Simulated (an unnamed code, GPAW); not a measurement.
# Ballistic transport through a Nb chain with one O atom in line, from relaxation to T(E), part 2 of 4

How well does a Nb chain with one O atom in line conduct once its atoms have relaxed, and how much do cheaper levels lose?

GPAW 26.7.0 and the unnamed code; unnamed-code plane waves; relaxation of the junction with the lead ends held (the session's first sound run).

So far. Step 2 (Relaxing the atoms): The relaxation lowered the energy of the cell by 5.91 eV.

### 3. Plane waves, PBE

Plane waves give the reference curve, free of the bias of atom-centred orbitals.

This step: unnamed-code plane waves; Landauer transmission by layers, zero bias (unnamed code).

input.yaml

```yaml
crystal:
  lattice:
    - [9.0, 0.0, 0.0]
    - [0.0, 9.0, 0.0]
    - [0.0, 0.0, 38.4888]
  atoms:
    - { symbol: Nb, position: [0.5, 0.5, 0.0305283615] }
    - { symbol: Nb, position: [0.5, 0.5, 0.0915850845] }
    - { symbol: Nb, position: [0.5, 0.5, 0.1526418075] }
    - { symbol: Nb, position: [0.5, 0.5, 0.2136985305] }
    - { symbol: Nb, position: [0.5, 0.5, 0.2747552535] }
    - { symbol: Nb, position: [0.5, 0.5, 0.3358119765] }
    - { symbol: Nb, position: [0.48229045, 0.5287456498, 0.4317012415] }
    - { symbol: Nb, position: [0.4714530648, 0.5454109944, 0.4841421539] }
    - { symbol: O, position: [0.4643852854, 0.55657976, 0.540321816] }
    - { symbol: Nb, position: [0.5102349314, 0.493662814, 0.584929917] }
    - { symbol: Nb, position: [0.3910975021, 0.6561166723, 0.6243081938] }
    - { symbol: Nb, position: [0.5, 0.5, 0.6641880235] }
    - { symbol: Nb, position: [0.5, 0.5, 0.7252447465] }
    - { symbol: Nb, position: [0.5, 0.5, 0.7863014695] }
    - { symbol: Nb, position: [0.5, 0.5, 0.8473581925] }
    - { symbol: Nb, position: [0.5, 0.5, 0.9084149155] }
    - { symbol: Nb, position: [0.5, 0.5, 0.9694716385] }
kpoints:
  mp_grid: { grid: [1, 1, 2] }
hamiltonian:
  xc: pbe
scf:
  occupations: { method: fermi_dirac, width: 0.1 }
output:
  transmission:
    leads: [[0, 1]]
    e_range: [-2, 2]
    de: 0.025
    kmesh: [1, 1]
    reduced_basis: true
  write_potential: true
  write_density: true
  volumetric_format: npy
  elf: true
```

Started as:

```bash
$ dft run input.yaml --threads 4 --pin off --max-ram 8192MiB --backend cpu --events-out ev --progress --plain --runs-dir out
```

Numbers of over 12 decimals in the logs are rounded to 6 here.

Output:

```text
[...]
Crystal: 17 atoms, lattice volume = 3117.593 Å³
Basis set: ecut = 420 eV, 60853 PW (Γ)
Bands: 129, of which v1, the nominal top of the filled ones, is band 107 counted from 1 (106 counted from 0)
Symmetry: 1 space group operations
[...]
k-points: 2
[...]
SCF iter   1: F=—  HF=-73341.218783 eV  |F-HF|=—  |Δ(HF+E_count)|=         —  Δρ=1.75e-2  dr2=1.79e2  ethr=1.77e-3  ⟨swp⟩=10.5  Hψ=1179  notcnv=0
[...]
SCF iter  13: F=-73337.627165 eV  HF=-73337.627165 eV  |F-HF|=2.84e-8  |Δ(HF+E_count)|=   1.71e-7  Δρ=9.62e-7  dr2=7.44e-8  ethr=4.67e-11  ⟨swp⟩=12.0  Hψ=836  notcnv=0
SCF 1 converged in 13 iterations: F = -73337.627165 eV  dr2 = 7.44e-8
[...]
transmission: 48 of 288 steps passed
transmission: 96 of 288 steps passed
[...]
transmission: 288 of 288 steps passed
WARN: The output density's exchange-correlation potential varies sharply where the density is thin. Do not read a vacuum level from v_tot or v_xc, or from such a field of the output density. On a cell that repeats whose density bears no net charge and no dipole along the vacuum's axis use v_es (v_loc + v_h of the components); under efield.dipole_correction with no amplitude use v_es + v_field, which holds any externa [...]
SCF converged after 13 iterations
Free energy (F): -73337.627165 eV
[...]
Internal energy: -73336.117251 eV  (E = F + TS)
E sigma→0 (E₀):  -73336.872208 eV
Entropy (-TS):   -1.509914 eV (-88.818 meV/atom)
Fermi energy:    -1.854773 eV
[...]
--- Band table (eV) ---
  k-point 0: bands = [... 103 lower, -1.9890, -1.9510, -1.9139, -1.9051, -1.8259, -1.8163, -1.8042, -1.6770, ... 18 higher]
  k-point 1: bands = [... 103 lower, -1.9880, -1.9682, -1.9180, -1.9028, -1.8249, -1.8171, -1.7920, -1.7314, ... 18 higher]
--- Transmission ---
  basis      : 717 plane waves across, 48 finite elements along
  points     : 1, standing for a mesh of 1 x 1
  filling    : by the input's occupations and mesh, since the crystals that have channels conduct as metals do. If one of these is a semiconductor, that mesh has misplaced its level
  energies   : 161 from -2.000000 to 2.000000 eV about the Fermi level, 0.025000 eV apart; the leads are filled to 0.000000 eV, and channels, transmission and decay are at 0.000000 eV
  crystal 0  : Nb1, at the sites [0, 1], period 2.3500 Å, over 28.20 Å; its Hamiltonian steps by up to 13.1 meV
    offset         : up to 0.0000 Å between an atom of the period and one for which it stands
    filled         : 24.7 meV over the level at which it is neutral
    channels       : 6.000000e0 a spin
    conductance    : 5.6689e14 S/m² at 300 K; may be off by some 0.0 % by where its bands' edges are placed, 0.9 % from the distance to neutral
  junction   : crystal 0 to crystal 0, 0.70 to 36.84 Å
    transmission   : 2.165986e-1 a spin
    error estimate : 3.426622e-5 a spin from the reduction of the transverse basis, at the most 2.004669e-3 at 1.975000 eV
    conductance    : 2.3584e13 S/m² at 300 K (2.3948e13 on every other energy)
    error estimate : 1.5 % from the energy spacing and 0.0 % from band edges of the leads and from resonances (wavevectors taken as independent; lower de), 0.3 % from the reduction of the transverse basis, 48.7 % from the steps of its leads' Hamiltonians or their offsets (lay more layers), 9.1 % from the distance to neutral
    resistance     : 4.0638e-2 Ω µm² beyond half of each lead's own
```

Elapsed: 3.3 min, on 4 threads of Intel Xeon 6975P-C (Granite Rapids), shared host; peak memory 4.2 GiB.

In the SCF lines HF is the Harris–Foulkes energy and dr2 the Hartree energy of the density residual, in eV; the loop may stop once dr2 is under the threshold and the program's other checks hold. Hψ counts applications of the Hamiltonian.

This step gave:

```
free energy                                             : -73337.6272 eV
lead level                                              : 0 eV from the Fermi level
transmission at the Fermi level (one spin)              : 0.2166
open channels of the lead at the Fermi level (one spin) : 6
step of the potential along the lead                    : 13.1 meV
offset of the lead                                      : 0 Å
filling of the lead less its bulk value, in size        : 24.7 meV
conductance                                             : 0.2466 G₀
```

One spin. The transmission, zone mean by energy, zero at the Fermi level:

| energy (eV) | transmission, zone mean |
| --- | --- |
| -2.000 | 0.00761 |
| -1.900 | 0.0142 |
| -1.800 | 0.0349 |
| -1.700 | 0.137 |
| -1.600 | 0.883 |
| -1.500 | 0.113 |
| -1.400 | 0.0730 |
| -1.300 | 0.0375 |
| -1.200 | 0.632 |
| -1.100 | 0.0283 |
| -1.000 | 0.0212 |
| -0.900 | 0.0296 |
| -0.800 | 0.0576 |
| -0.700 | 0.123 |
| -0.600 | 0.170 |
| -0.500 | 0.139 |
| -0.400 | 0.172 |
| -0.300 | 0.169 |
| -0.200 | 0.176 |
| -0.100 | 0.198 |
| -0.050 | 0.453 |
| 0.000 | 0.217 |
| 0.100 | 0.235 |
| 0.200 | 0.261 |
| 0.300 | 0.287 |
| 0.400 | 0.336 |
| 0.500 | 0.429 |
| 0.600 | 0.503 |
| 0.650 | 0.529 |
| 0.700 | 0.509 |
| 0.800 | 0.353 |
| 0.900 | 0.245 |
| 1.000 | 0.233 |
| 1.100 | 0.294 |
| 1.200 | 0.429 |
| 1.300 | 0.583 |
| 1.350 | 0.615 |
| 1.400 | 0.602 |
| 1.500 | 0.505 |
| 1.600 | 0.421 |
| 1.700 | 0.388 |
| 1.800 | 0.418 |
| 1.900 | 0.529 |
| 2.000 | 0.874 |

One spin. The open channels, zone mean by energy, zero at the Fermi level:

| energy (eV) | open channels, zone mean |
| --- | --- |
| -2.000 | 3 |
| -1.900 | 3 |
| -1.800 | 3 |
| -1.700 | 3 |
| -1.600 | 3 |
| -1.500 | 3 |
| -1.400 | 4 |
| -1.300 | 4 |
| -1.200 | 4 |
| -1.100 | 4 |
| -1.000 | 4 |
| -0.900 | 4 |
| -0.800 | 4 |
| -0.700 | 4 |
| -0.600 | 4 |
| -0.500 | 4 |
| -0.400 | 4 |
| -0.300 | 6 |
| -0.200 | 6 |
| -0.100 | 6 |
| 0.000 | 6 |
| 0.100 | 6 |
| 0.200 | 6 |
| 0.300 | 6 |
| 0.400 | 6 |
| 0.500 | 6 |
| 0.600 | 6 |
| 0.700 | 6 |
| 0.800 | 6 |
| 0.900 | 6 |
| 1.000 | 6 |
| 1.100 | 6 |
| 1.200 | 6 |
| 1.300 | 6 |
| 1.400 | 6 |
| 1.500 | 6 |
| 1.600 | 6 |
| 1.700 | 6 |
| 1.800 | 4 |
| 1.900 | 4 |
| 2.000 | 2 |

Crystal 0, spin -, k parallel (0, 0); distinct values, listed up to 1.5 1/Å. Im kz of the slowest decaying states against energy, zero at the Fermi level:

| energy (eV) | decay 1 (Å⁻¹) | decay 2 (Å⁻¹) | decay 3 (Å⁻¹) | decay 4 (Å⁻¹) |
| --- | --- | --- | --- | --- |
| -2.000 | 0.408 | 0.771 | 0.775 | 1.12 |
| -1.800 | 0.330 | 0.725 | 0.729 | 1.09 |
| -1.600 | 0.227 | 0.675 | 0.679 | 1.07 |
| -1.400 | 0.619 | 0.623 | 1.04 | 1.04 |
| -1.200 | 0.557 | 0.561 | 1.01 | 1.02 |
| -1.000 | 0.486 | 0.490 | 0.987 | 0.988 |
| -0.800 | 0.400 | 0.405 | 0.959 | 0.959 |
| -0.600 | 0.286 | 0.293 | 0.930 | 0.930 |
| -0.400 | 0.0396 | 0.0737 | 0.899 | 0.900 |
| -0.200 | 0.867 | 0.868 | 1.02 | 1.14 |
| 0.000 | 0.834 | 0.835 | 0.991 | 1.12 |
| 0.200 | 0.799 | 0.800 | 0.964 | 1.09 |
| 0.400 | 0.762 | 0.763 | 0.936 | 1.07 |
| 0.600 | 0.723 | 0.723 | 0.907 | 1.04 |
| 0.800 | 0.680 | 0.680 | 0.877 | 1.02 |
| 1.000 | 0.633 | 0.633 | 0.846 | 0.990 |
| 1.200 | 0.580 | 0.580 | 0.814 | 0.962 |
| 1.400 | 0.516 | 0.517 | 0.781 | 0.933 |
| 1.600 | 0.432 | 0.433 | 0.746 | 0.903 |
| 1.800 | 0.214 | 0.215 | 0.710 | 0.872 |
| 2.000 | 0.140 | 0.140 | 0.277 | 0.277 |

Crystal 0, spin -, k parallel (0, 0). The Re kz of states that move upwards by energy, zero at the Fermi level:

| energy (eV) | channel 1 (Å⁻¹) | channel 2 (Å⁻¹) | channel 3 (Å⁻¹) | channel 4 (Å⁻¹) | channel 5 (Å⁻¹) | channel 6 (Å⁻¹) |
| --- | --- | --- | --- | --- | --- | --- |
| -2.000 | -1.02 | -1.02 | 0.301 | - | - | - |
| -1.800 | -0.971 | -0.971 | 0.327 | - | - | - |
| -1.600 | -0.924 | -0.924 | 0.351 | - | - | - |
| -1.400 | -0.881 | -0.881 | 0.0798 | 0.373 | - | - |
| -1.200 | -0.841 | -0.841 | 0.254 | 0.395 | - | - |
| -1.000 | -0.803 | -0.803 | 0.351 | 0.416 | - | - |
| -0.800 | -0.766 | -0.766 | 0.426 | 0.437 | - | - |
| -0.600 | -0.731 | -0.731 | 0.456 | 0.491 | - | - |
| -0.400 | -0.697 | -0.697 | 0.475 | 0.548 | - | - |
| -0.200 | -0.663 | -0.663 | 0.278 | 0.285 | 0.494 | 0.600 |
| 0.000 | -0.630 | -0.630 | 0.404 | 0.408 | 0.512 | 0.649 |
| 0.200 | -0.597 | -0.597 | 0.503 | 0.506 | 0.530 | 0.694 |
| 0.400 | -0.563 | -0.563 | 0.548 | 0.589 | 0.591 | 0.737 |
| 0.600 | -0.528 | -0.528 | 0.565 | 0.667 | 0.669 | 0.778 |
| 0.800 | -0.491 | -0.491 | 0.582 | 0.742 | 0.744 | 0.818 |
| 1.000 | -0.452 | -0.452 | 0.599 | 0.816 | 0.817 | 0.856 |
| 1.200 | -0.407 | -0.407 | 0.616 | 0.890 | 0.891 | 0.893 |
| 1.400 | -0.353 | -0.353 | 0.633 | 0.930 | 0.969 | 0.970 |
| 1.600 | -0.272 | -0.272 | 0.649 | 0.966 | 1.06 | 1.06 |
| 1.800 | 0.666 | 1.00 | 1.17 | 1.17 | - | - |
| 2.000 | 0.682 | 1.04 | - | - | - | - |

The electrostatic potential energy of an electron (with the applied field's), less the Fermi level, planar mean oscillates, so the rows of the table below give means over windows of 1 Å about each position, cut where the curve ends. Its first 14 maxima inside the range that stand out by 2 % of the span (Å: eV): 2.3: 3.65, 4.7: 3.63, 7.0: 3.66, 9.4: 3.60, 11.7: 3.69, 14.8: 3.89, 17.7: 3.30, 20.1: 3.58, 21.4: 3.22, 23.2: 1.58, 24.8: 1.78, 26.8: 3.41, 29.1: 3.56, 31.5: 3.61. Its first 14 minima: 1.1: 1.50, 3.6: 1.49, 5.8: 1.50, 8.3: 1.48, 10.5: 1.50, 13.0: 1.29, 16.5: 1.36, 18.7: 1.25, 20.8: 3.01, 22.5: 0.861, 23.9: 0.873, 25.5: 1.06, 27.9: 1.34, 30.2: 1.45.

Electrostatic potential energy of an electron (with the applied field's), less the Fermi level, planar mean against z; means over each step:

z (Å), electrostatic potential energy of an electron (with the applied field's), less the Fermi level, planar mean (eV) and a bar from the least value:
```
        0       3.37 #########################
        1       1.93 #########
        2       3.09 ######################
        3       2.51 ################
        4       2.39 ##############
        5       3.14 #######################
        6       1.89 #########
        7       3.40 ##########################
        8       1.98 ##########
        9       2.95 #####################
       10       2.58 #################
       11       2.34 ##############
       12       3.23 ########################
       13       1.64 ######
       14       3.32 #########################
       15       3.79 ##############################
       16       2.46 ###############
       17       2.12 ###########
       18       2.55 ################
       19       1.85 ########
       20       3.37 #########################
       21       3.11 ######################
       22       1.95 ##########
       23       1.26 ##
       24       1.09 
       25       1.48 ####
       26       2.01 ##########
       27       3.00 #####################
       28       1.70 #######
       29       3.29 ########################
       30       1.97 ##########
       31       2.89 ####################
       32       2.67 #################
       33       2.21 ############
       34       3.26 ########################
       35       1.82 ########
       36       3.35 #########################
       37       2.10 ###########
       38       2.68 ##################
```

The valence density, planar mean oscillates, so the rows of the table below give means over windows of 2.28 Å about each position, cut where the curve ends. Its first 14 maxima inside the range that stand out by 2 % of the span (Å: e/Å³): 1.1: 0.118, 3.6: 0.117, 5.8: 0.118, 8.3: 0.117, 10.5: 0.118, 13.0: 0.117, 16.5: 0.117, 18.7: 0.118, 20.8: 0.0866, 22.5: 0.126, 24.1: 0.131, 25.5: 0.125, 27.9: 0.117, 30.2: 0.118. Its first 14 minima: 2.3: 0.0275, 4.7: 0.0268, 7.0: 0.0275, 9.4: 0.0265, 11.7: 0.0290, 14.8: 0.00739, 17.7: 0.0424, 19.8: 0.0137, 21.5: 0.0313, 23.2: 0.0723, 24.8: 0.0712, 26.8: 0.0271, 29.1: 0.0273, 31.5: 0.0273.

Table of valence density, planar mean by z; means over each step:

| z (Å) | valence density, planar mean (e/Å³) |
| --- | --- |
| 1.14 | 0.0695 |
| 3.42 | 0.0696 |
| 5.70 | 0.0694 |
| 7.98 | 0.0695 |
| 10.26 | 0.0692 |
| 12.54 | 0.0688 |
| 14.82 | 0.0142 |
| 17.10 | 0.0794 |
| 19.38 | 0.0608 |
| 21.66 | 0.0768 |
| 23.94 | 0.0990 |
| 26.22 | 0.0713 |
| 28.50 | 0.0685 |
| 30.78 | 0.0687 |
| 33.06 | 0.0690 |
| 35.34 | 0.0692 |
| 37.62 | 0.0783 |

ELF in the cb plane at fractional x = 0.482, with atoms of Nb and O within 0.2 Å of it. It is the smooth field of the valence electrons, not physical close to the nuclei.

Ten even steps from '0' (0.00) to '9' (0.80), each cell a mean:
```
00000000000000000000000000000000000000000000
00000000000000111111000000000000000000000000
11000000000001123321000000000010000000000000
22110000000001245432100000000111000000111000
33321111110011356642100000000121100001122111
55421112221111367642100000001232111112333332
66421123432111357631100122211343234323554443
76421124552111246532210257631255356544544553
65321124662234444457741499972245455544423453
44466423663379874588982698983356544335654444
44789843663486584584683696884788544447887446
35865953673486585487882599966868635458568437
34877953673379875468861379836878624458788437
44688733673245545543320145414898414337886335
54333223564111136642110012112443114322343442
66311113553111136763210000112211024411112452
76421123442111246764210000112211124321013453
66421112221101135653210000112211123211112443
44321111111000123442100000011111111110011222
22211000000000112221100000001111111000001111
11110000000000011111000000000000000000000000
00000000000000000000000000000000000000000000
00000000000000000000000000000000000000000000
00000000000000000000000000000000000000000000
```
Columns run along c (16.0 Å, from fractional 0.30 to 0.72 of the cell), rows up along b (9.0 Å). Atoms in or near the plane, at fractional coordinates: Nb at (0.34, 0.50), Nb at (0.43, 0.53), Nb at (0.48, 0.55), O at (0.54, 0.56), Nb at (0.66, 0.50).

Electrostatic potential energy in the cb plane at fractional x = 0.482, with atoms of Nb and O within 0.2 Å of it. With pseudopotentials it is smooth inside the atoms' cores, unlike the true potential.

Ten even steps from '0' (-65 eV) to '9' (2 eV), each cell a mean:
```
99999999999999999999999999999999999999999999
99999999999999999999999999999999999999999999
99999999999999999999999999999999999999999999
99999999999999999999999999999999999999999999
99999999999999999999999999999999999999999999
99999999999999999999999999999999988899999999
99999999999999999999999999999999877789999999
99999999999999999988889999999999865679999999
99988899999986678864578998899988865678889999
98755789999852136620037853478667877776557887
87300379999720004400017842265212688863004775
76100168999720004510037864573000489850001673
76200168999841136753368998884000489861002673
88522589999976678887789999986323689975235886
99877899999998899999999999998777899988778998
99999999999999999999999999999988999999999999
99999999999999999999999999999999999999999999
99999999999999999999999999999999999999999999
99999999999999999999999999999999999999999999
99999999999999999999999999999999999999999999
99999999999999999999999999999999999999999999
99999999999999999999999999999999999999999999
99999999999999999999999999999999999999999999
99999999999999999999999999999999999999999999
```
Columns run along c (16.0 Å, from fractional 0.30 to 0.72 of the cell; values clipped at the 3rd and 97th percentile), rows up along b (9.0 Å). Atoms in or near the plane, at fractional coordinates: Nb at (0.34, 0.50), Nb at (0.43, 0.53), Nb at (0.48, 0.55), O at (0.54, 0.56), Nb at (0.66, 0.50).

Valence density in the cb plane at fractional x = 0.482, with atoms of Nb and O within 0.2 Å of it. It is the smooth field of the valence electrons, not physical close to the nuclei.

Ten steps, logarithmic in the rise over the least value, from '0' (0.0 e/Å³) to '9' (6.0 e/Å³), each cell a mean:
```
00000000000000000000000000000000000000000000
00000000000000000000000000000000000000000000
00000000000000000000000000000000000000000000
00000000000000000000000000000000000000000000
00000000000000000000000000000000111110000000
00000000000000000000000000000011122221100000
00000000000001111111110001100112345432211100
11111110000112223333321122221123456653321111
22333211111245554467653356543334566654433222
34566532112478876689974579864566555556665434
55799753222589997799985589976888654468987557
56899863222589997789985578867999744468998658
56899853222478886577763345557999743468998557
44678642111245654444431122335787532346886445
33444321111122222222110011123454222223443333
22222111000001111111000000011221111111122211
11110000000000000000000000000000000000001111
00000000000000000000000000000000000000000000
00000000000000000000000000000000000000000000
00000000000000000000000000000000000000000000
00000000000000000000000000000000000000000000
00000000000000000000000000000000000000000000
00000000000000000000000000000000000000000000
00000000000000000000000000000000000000000000
```
Columns run along c (16.0 Å, from fractional 0.30 to 0.72 of the cell), rows up along b (9.0 Å). Atoms in or near the plane, at fractional coordinates: Nb at (0.34, 0.50), Nb at (0.43, 0.53), Nb at (0.48, 0.55), O at (0.54, 0.56), Nb at (0.66, 0.50).

The largest of the program's own error estimates on the conductance is 49 %. T at the Fermi level is 0.217 of 6 open channels a spin.

(Continued in part 3 of 4.)

[Logs are printed without paths, hosts, clocks, repeated set-up lines and the standing remarks that a program may print on its own settings, such as how far it seeks lower states.]

[Hosts, paths, dates, database ids (printed as entryN), source tags and the programs' standing remarks are cut or masked in the printed files.]
